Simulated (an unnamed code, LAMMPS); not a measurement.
# Glassy 94B2O3-6CaO (mol %) (77 atoms): cheaper and dearer calculations compared, part 2 of 2

One fixed geometry of glassy 94B2O3-6CaO (mol %) (77 atoms) is solved on a ladder of settings. A setting counts as converged where the r.m.s. difference of forces stays under 1 % of the r.m.s. force.

unnamed code; Kohn-Sham DFT, PBE, PAW (set soft_2), plane waves.

The cell: 30 B, 1 Ca and 46 O. The quench rate of 20 K/ps far exceeds what a furnace or splat quench reaches. The network of bonds at the start is that of the classical potential that made the cell. Only the Γ point is sampled in the main run, in a cell whose shortest periodic width is 10 Å.

So far. Step 11 (A changed input): The fault in the input: an unknown functional (hamiltonian.xc = "scan0x"). The fix is to type the functional by a name that the program lists. Step 12 (Other settings): Forces differ from the reference by 20 meV/Å r.m.s., 2.0 % of their size; the pressure by -0.53 GPa and the gap by +0.0081 eV. It took 38 s and 12 cycles; the reference's time can't be set against it, since the two runs asked for unlike analyses.

## Step 14: What the reference run shows

With the settings judged, the reference run is read for its physics.

Length of the force by element:

| element | coordination | atoms | mean length of the force (eV/Å) | spread | least | most |
| --- | --- | --- | --- | --- | --- | --- |
| B | all | 30 | 2.12 | 0.868 | 0.734 | 4.21 |
| Ca | all | 1 | 1.14 | 0 | 1.14 | 1.14 |
| O | all | 46 | 1.17 | 0.527 | 0.364 | 2.51 |

Löwdin charges by element (they lack the spilled electrons, 0.044 e an atom on average):

| element | coordination | atoms | mean charge (e) | spread | least | most |
| --- | --- | --- | --- | --- | --- | --- |
| B | all | 30 | 0.668 | 0.0255 | 0.605 | 0.705 |
| Ca | all | 1 | 1.81 | 0 | 1.81 | 1.81 |
| O | all | 46 | -0.401 | 0.0544 | -0.723 | -0.360 |

Density of states as counts of states in windows of 1 eV (from the Fermi level), total and the larger projections:

| from (eV) | to (eV) | total | O p | B p |
| --- | --- | --- | --- | --- |
| -14 | -12 | 0.0 | 0.0 | 0.0 |
| -12 | -11 | 1.3 | 1.0 | 0.1 |
| -11 | -10 | 10.9 | 7.8 | 0.6 |
| -10 | -9 | 18.1 | 12.7 | 1.9 |
| -9 | -8 | 24.1 | 16.5 | 5.2 |
| -8 | -7 | 29.0 | 19.7 | 8.2 |
| -7 | -6 | 10.5 | 7.1 | 3.0 |
| -6 | -5 | 12.5 | 8.6 | 3.4 |
| -5 | -4 | 28.5 | 21.7 | 5.6 |
| -4 | -3 | 41.2 | 35.2 | 4.1 |
| -3 | -2 | 46.8 | 43.7 | 1.8 |
| -2 | -1 | 40.8 | 39.1 | 1.0 |
| -1 | 0 | 11.5 | 11.1 | 0.3 |
| 0 | 1 | 0.8 | 0.7 | 0.0 |
| 1 | 3 | 0.0 | 0.0 | 0.0 |
| 3 | 4 | 0.8 | 0.1 | 0.5 |
| 4 | 5 | 16.5 | 2.2 | 11.0 |

With fixed occupations the program's Fermi level is the highest filled level; weight inside the gap is the broadening of levels at its edges.

Between -26 and -14 eV lie 98 more states.

The levels nearest the highest filled one (over half full), pooled over k-points and spins:

| level less the highest filled one (eV) | occupation |
| --- | --- |
| -0.872 | 2 |
| -0.735 | 2 |
| -0.478 | 2 |
| -0.360 | 2 |
| -0.0699 | 2 |
| 0 | 2 |
| 4.05 | 0 |
| 4.22 | 0 |
| 4.42 | 0 |
| 4.47 | 0 |
| 4.66 | 0 |
| 4.72 | 0 |

Electrostatic potential energy in the ab plane at fractional z = 0.617, with atoms of B and Ca and O within 0.2 Å of it. With pseudopotentials it is smooth inside the atoms' cores, unlike the true potential.

Ten even steps from '_' (-46 eV) to '@' (9 eV), each cell a mean:
```
....==%%@@@@@@@@@@**::::##@@@@@@@@@@@@@@@@@@@@@@@@%%**
##**##@@@@@@@@@@@@--____==@@@@@@@@@@@@@@@@@@@@@@@@@@%%
@@%%%%@@@@@@@@@@@@++::::**@@@@@@@@@@@@@@@@@@@@@@@@@@@@
@@@@@@@@@@@@@@@@@@%%####%%@@@@@@@@@@@@@@@@**==##@@@@@@
@@@@@@@@@@@@@@@@@@%%%%%%%%@@@@@@@@@@@@@@%%--..==%%@@@@
@@@@@@@@@@@@@@@@@@@@%%%%%%%%##%%@@@@@@@@@@++--**@@@@@@
@@@@@@@@@@@@@@@@@@@@@@@@@@%%**######%%@@@@@@%%@@@@%%%%
%%%%@@@@@@@@@@@@@@@@@@@@@@@@%%==....++%%@@@@%%%%****##
**%%@@@@%%**##@@@@@@@@@@@@@@##::____--%%%%%%##==....--
++%%%%%%--__::**@@@@@@@@@@@@%%++..::**%%%%%%**..______
++%%@@%%::____++@@@@@@@@@@@@@@%%####%%%%@@%%**::____..
##%%@@@@**--==##@@@@@@@@@@@@@@@@%%%%@@@@@@%%##++--::==
%%@@@@@@%%######%%@@@@@@@@@@@@@@@@@@@@@@@@@@%%%%######
@@@@@@@@%%######%%@@@@@@@@@@@@@@@@@@@@@@@@@@@@%%%%%%%%
%%@@@@@@%%%%%%%%@@@@@@@@@@@@@@@@@@@@@@@@@@@@@@@@%%%%%%
##%%@@@@@@@@@@@@@@@@@@@@@@@@@@@@@@@@@@@@@@@@@@%%**==++
++%%@@@@@@@@@@@@@@@@@@@@@@@@@@@@@@@@@@@@@@@@@@##--____
++%%@@@@@@@@@@@@@@@@@@@@@@@@@@@@@@@@@@@@@@@@@@##::____
##@@@@@@@@@@@@@@@@@@@@@@@@@@@@@@@@@@@@@@@@@@@@%%##==++
++%%@@@@@@@@@@@@@@@@@@@@@@@@@@@@@@@@@@@@@@@@@@@@%%**--
::##@@@@@@@@@@@@@@@@@@@@@@@@@@@@@@@@@@@@@@@@@@@@@@++..
==##%%@@@@@@@@@@@@@@@@@@@@@@@@@@@@@@@@@@@@@@@@@@@@##==
::::++%%@@@@@@@@@@@@@@@@@@@@@@@@@@@@@@@@@@@@@@@@@@%%**
____::##@@@@@@@@@@@@%%%%@@@@@@@@@@@@@@@@@@@@@@@@@@%%==
```
Columns run along a (9.6 Å; values clipped at the 3rd and 97th percentile), rows up along b (9.6 Å). Atoms in or near the plane, at fractional coordinates: B at (0.03, 0.01), B at (0.62, 0.64), B at (0.95, 0.28), Ca at (0.92, 0.58), O at (0.39, 0.93), O at (0.20, 0.56).

Valence density in the ab plane at fractional z = 0.617, with atoms of B and Ca and O within 0.2 Å of it. It is the smooth field of the valence electrons, not physical close to the nuclei.

Values in e/Å³, 13 rows by 16 columns, each cell a mean:
```
0.7 0.7 0.2 0.0 0.1 1.8 5.2 1.6 0.1 0.0 0.0 0.0 0.1 0.1 0.1 0.2
0.4 0.5 0.1 0.0 0.1 1.1 3.3 1.0 0.1 0.0 0.0 0.1 0.6 0.9 0.3 0.1
0.1 0.1 0.0 0.0 0.1 0.2 0.3 0.4 0.6 0.3 0.1 0.2 2.0 3.9 0.7 0.1
0.0 0.0 0.0 0.1 0.1 0.1 0.1 0.4 1.1 0.8 0.3 0.2 0.5 0.9 0.3 0.1
0.2 0.1 0.6 1.2 0.4 0.1 0.0 0.1 0.4 0.5 0.5 0.2 0.1 0.4 2.2 1.9
0.5 0.2 2.4 5.9 1.6 0.1 0.0 0.0 0.1 0.4 0.6 0.2 0.1 0.9 4.9 4.3
0.1 0.1 0.7 1.7 0.6 0.1 0.1 0.0 0.1 0.2 0.4 0.2 0.1 0.2 0.9 0.8
0.2 0.1 0.1 0.2 0.3 0.4 0.3 0.1 0.0 0.1 0.1 0.1 0.1 0.1 0.2 0.2
0.5 0.1 0.0 0.1 0.1 0.3 0.2 0.1 0.1 0.1 0.1 0.1 0.1 0.4 0.5 0.6
0.4 0.1 0.0 0.0 0.0 0.0 0.1 0.0 0.0 0.1 0.1 0.1 0.1 0.2 0.5 0.6
1.5 0.2 0.0 0.0 0.0 0.0 0.1 0.1 0.0 0.0 0.0 0.0 0.0 0.1 0.5 2.1
2.0 0.3 0.0 0.0 0.0 0.1 0.1 0.1 0.0 0.0 0.0 0.0 0.0 0.0 0.4 2.3
0.6 0.4 0.1 0.0 0.1 0.3 0.5 0.2 0.0 0.0 0.0 0.0 0.0 0.0 0.1 0.5
```
Columns run along a (9.6 Å), rows up along b (9.6 Å). Atoms in or near the plane, at fractional coordinates: B at (0.03, 0.01), B at (0.62, 0.64), B at (0.95, 0.28), Ca at (0.92, 0.58), O at (0.39, 0.93), O at (0.20, 0.56).

Mean Löwdin charges: B +0.67, Ca +1.81, O -0.40 e (they miss 0.91 % of the electrons, so they add up to more than the cell's charge). The largest share in the top eV of filled states is O p (97 % of the projected weight), and in the lowest eV of empty states B p (71 % of the projected weight).

## Step 15: Local order

These statistics describe the geometry on which the runs were made.

Density 2.08 g/cm³, 11.41 Å³ an atom.

Pair distribution functions g(r), in bins of 0.2 Å:

| r (Å) | total | O-O | O-B | O-Ca | B-B | B-Ca | Ca-Ca |
| --- | --- | --- | --- | --- | --- | --- | --- |
| 1.30 | 2.81 | 0.00 | 6.05 | 0.00 | 0.00 | 0.00 | 0.00 |
| 1.50 | 2.66 | 0.00 | 5.71 | 0.00 | 0.00 | 0.00 | 0.00 |
| 1.70 | 0.00 | 0.00 | 0.00 | 0.00 | 0.00 | 0.00 | 0.00 |
| 1.90 | 0.00 | 0.00 | 0.00 | 0.00 | 0.00 | 0.00 | 0.00 |
| 2.10 | 0.03 | 0.00 | 0.06 | 0.00 | 0.00 | 0.00 | 0.00 |
| 2.30 | 0.70 | 1.90 | 0.00 | 1.41 | 0.00 | 0.00 | 0.00 |
| 2.50 | 1.46 | 3.41 | 0.16 | 3.53 | 0.73 | 0.00 | 0.00 |
| 2.70 | 0.77 | 0.31 | 0.07 | 2.08 | 3.95 | 0.00 | 0.00 |
| 2.90 | 0.67 | 0.77 | 0.63 | 0.92 | 0.29 | 4.09 | 0.00 |
| 3.10 | 0.72 | 0.71 | 0.73 | 1.66 | 0.55 | 1.16 | 0.00 |
| 3.30 | 1.16 | 1.03 | 1.30 | 0.00 | 0.99 | 3.19 | 0.00 |
| 3.50 | 1.13 | 0.89 | 1.57 | 0.63 | 0.38 | 0.99 | 0.00 |
| 3.70 | 1.35 | 0.77 | 1.98 | 1.09 | 0.84 | 0.84 | 0.00 |
| 3.90 | 1.29 | 0.76 | 1.67 | 1.48 | 1.24 | 3.12 | 0.00 |
| 4.10 | 1.04 | 1.02 | 0.86 | 1.81 | 1.61 | 0.69 | 0.00 |
| 4.30 | 0.84 | 0.97 | 0.69 | 1.63 | 0.92 | 0.66 | 0.00 |
| 4.50 | 1.01 | 1.19 | 0.76 | 0.37 | 1.46 | 0.00 | 0.00 |
| 4.70 | 1.18 | 1.70 | 0.88 | 0.69 | 0.98 | 0.00 | 0.00 |

Local excerpt of 10 atoms (numbers count through the whole input) about B23, which bears the longest force; x, y, z are measured from there.

| atom | x | y | z | distance (Å) | Löwdin charge (e) | Fx | Fy | Fz (eV/Å) |
| --- | --- | --- | --- | --- | --- | --- | --- | --- |
| B23 | 0.00 | 0.00 | 0.00 | 0.00 | 0.64 | 0.32 | -4.20 | 0.10 |
| O44 | 0.51 | 0.69 | 1.10 | 1.40 | -0.43 | -0.87 | 0.48 | -1.36 |
| O64 | -1.02 | 0.52 | -0.82 | 1.41 | -0.44 | 0.79 | 1.82 | 1.37 |
| O40 | 0.34 | -1.36 | -0.25 | 1.43 | -0.40 | 0.07 | 0.83 | 0.27 |
| O36 | 1.62 | 1.17 | -1.47 | 2.48 | -0.41 | 0.11 | 0.15 | -0.56 |
| B29 | -2.09 | -0.03 | -1.48 | 2.57 | 0.70 | 0.21 | -3.50 | -1.08 |
| B6 | 1.14 | 0.82 | 2.34 | 2.72 | 0.68 | -0.34 | -0.39 | 2.27 |
| B11 | 0.84 | -2.63 | 0.24 | 2.77 | 0.67 | -0.41 | 2.02 | 0.66 |
| Ca31 | -0.23 | 2.86 | 0.20 | 2.88 | 1.81 | -0.28 | 1.08 | 0.22 |
| O35 | -2.51 | -0.10 | 1.63 | 2.99 | -0.39 | -0.57 | -0.35 | -0.82 |

## Step 16: Results

```
free energy per atom                             : -424.0796 eV/atom
pressure                                         : -8.813 GPa
r.m.s. force component                           : 1.006 eV/Å
gap (highest filled to lowest empty level) : 4.052 eV
wall time of the 7 DFT runs                      : 3.9 min
```

What this shows: Tightening the reference moves its forces by 0.080 % with a cutoff of 600 eV and 0.69 % with the k-mesh 2×2×2, within the tolerance. Of the other numerical variants, cutoff 200 eV (28 %) lies over 1 %. Among the changes of functional, dispersion, potentials or spin set against this reference that can be judged, functional HSE06 moves the forces most, by 136 meV/Å r.m.s. (13 %). Left aside here: hamiltonian.pseudopotentials.accuracy = "standard" and hamiltonian.pseudopotentials.kind = "nc" (20 meV/Å). The gap changes by +1.83 eV with HSE06.

Filled and empty levels are parted by 4.05 eV (at Γ alone); a semilocal functional tends to put such gaps too low. In a disordered cell it changes from sample to sample, and tail or defect levels can set it.

**Limits.** The force components of 1.0 eV/Å r.m.s. reflect the temperature of the frame as well as the gap between the generating potential and DFT. The classical run held zero pressure, yet DFT finds -8.8 GPa in this frame, which points to a density or bond lengths far off those of this functional.

Wall times in the study that this comes from, which may hold more runs than are used here (CaB30O46, 77 atoms), on shared hosts:

| program | run | level | k-mesh | cutoff | hardware | wall time |
| --- | --- | --- | --- | --- | --- | --- |
| unnamed code | SCF and DOS | PBE | 1×1×1 | 420 eV | 4 threads of Intel Xeon Platinum 8259CL at 2.50GHz (Skylake/Cascade Lake) | 9.2 s |
| unnamed code | SCF and DOS | PBE | 2×2×2 | 420 eV | 4 threads of Intel Xeon Platinum 8259CL at 2.50GHz (Skylake/Cascade Lake) | 53 s |
| unnamed code | SCF and DOS | PBE | 1×1×1 | 600 eV | 4 threads of Intel Xeon Platinum 8259CL at 2.50GHz (Skylake/Cascade Lake) | 11 s |
| unnamed code | SCF and DOS | revPBE | 1×1×1 | 420 eV | 4 threads of Intel Xeon Platinum 8259CL at 2.50GHz (Skylake/Cascade Lake) | 10 s |
| unnamed code | SCF and DOS | HSE06 | 1×1×1 | 420 eV | 4 threads of Intel Xeon Platinum 8259CL at 2.50GHz (Skylake/Cascade Lake) | 1.8 min |
| unnamed code | SCF and DOS (altered settings) | PBE | 1×1×1 | 200 eV | 4 threads of Intel Xeon Platinum 8259CL at 2.50GHz (Skylake/Cascade Lake) | 3.8 s |
| unnamed code | SCF and DOS | PBE | 1×1×1 | 1142.9 eV | 4 threads of Intel Xeon Platinum 8259CL at 2.50GHz (Skylake/Cascade Lake) | 38 s |

[Logs are printed without paths, hosts, clocks, repeated set-up lines and the standing remarks that a program may print on its own settings, such as how far it seeks lower states.]

[Hosts, paths, dates, database ids (printed as entryN), source tags and the programs' standing remarks are cut or masked in the printed files.]
